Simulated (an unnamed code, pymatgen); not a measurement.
# From a powder pattern to the unit cell

Radiation: Cu Kβ1 X-rays, λ = 1.39222 Å. One phase. Its formula is Zn3Pb. Its calculated density is 8.46 g/cm³.

The pattern is calculated, not measured: kinematic powder X-ray diffraction, neutral independent atoms without anomalous dispersion, Lorentz-polarisation factor of an unpolarised beam without monochromator (pymatgen; no thermal factor). Listed are lines of intensity 0.5 or more between 0° and 85°, the first 28.

| 2θ (°) | I |
| --- | --- |
| 13.937 | 1.3 |
| 23.829 | 41.2 |
| 24.260 | 24.1 |
| 28.085 | 27.2 |
| 34.265 | 100.0 |
| 37.445 | 15.1 |
| 39.034 | 17.4 |
| 42.428 | 6.3 |
| 42.687 | 3.3 |
| 46.492 | 8.8 |
| 47.214 | 6.1 |
| 48.775 | 11.5 |
| 49.703 | 17.2 |
| 51.880 | 1.4 |
| 55.200 | 9.6 |
| 55.840 | 16.2 |
| 58.062 | 2.9 |
| 59.214 | 2.6 |
| 61.758 | 10.7 |
| 62.076 | 3.1 |
| 64.943 | 15.0 |
| 66.791 | 1.3 |
| 67.364 | 8.0 |
| 67.554 | 4.0 |
| 67.668 | 12.9 |
| 70.973 | 1.6 |
| 72.195 | 3.0 |
| 73.042 | 1.6 |

**Task.** Index the lines, give the cell and say what the absences tell of the space group.

The lines index on hexagonal axes, where 1/d² = 4(h² + hk + k²)/(3a²) + l²/c². Least squares over the listed lines gives 4/(3a²) = 0.030375 and 1/c² = 0.057585 Å⁻².

```
2θ (°)  1/d² obs  hkl  1/d² calc
13.937   0.03038  100    0.03037
23.829   0.08796  101    0.08796
24.260   0.09112  110    0.09112
28.085   0.12150  200    0.12150
34.265   0.17908  201    0.17908
37.445   0.21262  210    0.21262
39.034   0.23034  002    0.23034
42.428   0.27021  211    0.27021
42.687   0.27337  300    0.27337
46.492   0.32147  112    0.32146
47.214   0.33095  301    0.33096
48.775   0.35184  202    0.35184
49.703   0.36450  220    0.36450
51.880   0.39488  310    0.39487
```

(The table shows the first 14 lines; the rest index alike.) Cell: a = 6.6254 Å, c = 4.1672 Å; volume 158.4 Å³.

In the true structure no condition holds for general hkl: the lattice is primitive. Further conditions: hhl: l=2n (conditions on zones mark glide planes, those on rows screw axes). Absences alone leave P31c, P-31c, P6_3mc, P-62c and P6_3/mmc; intensities must choose among them.

Z = ρV/(1.6605 M) = 8.46 × 158.4/(1.6605 × 403.43) = 2.00, so Z = 2.

The pattern was computed from this structure, Zn₃Pb, P6_3/mmc (no. 194):

| site | atom | x | y | z |
| --- | --- | --- | --- | --- |
| 2d | Pb | 1/3 | 2/3 | 3/4 |
| 6h | Zn | 0.1381 | 0.2761 | 1/4 |

A made-up structure: cell and coordinates come from a r2SCAN relaxation of a made-up starting structure.

What the underlying runs cost (Zn3Pb), all on 4 threads of AMD EPYC 7R13 (Zen 3), shared host:

| program | run | level | atoms | k-mesh | cutoff | wall time |
| --- | --- | --- | --- | --- | --- | --- |
| pymatgen | X-ray powder pattern | – | – | – | – | 1.4 s |
| unnamed code | cell relaxation | r2SCAN | 8 | 6×6×6 | 500 eV | 72 s |

[Logs are printed without paths, hosts, clocks, repeated set-up lines and the standing remarks that a program may print on its own settings, such as how far it seeks lower states.]

[A formula made up here can match a known compound.]
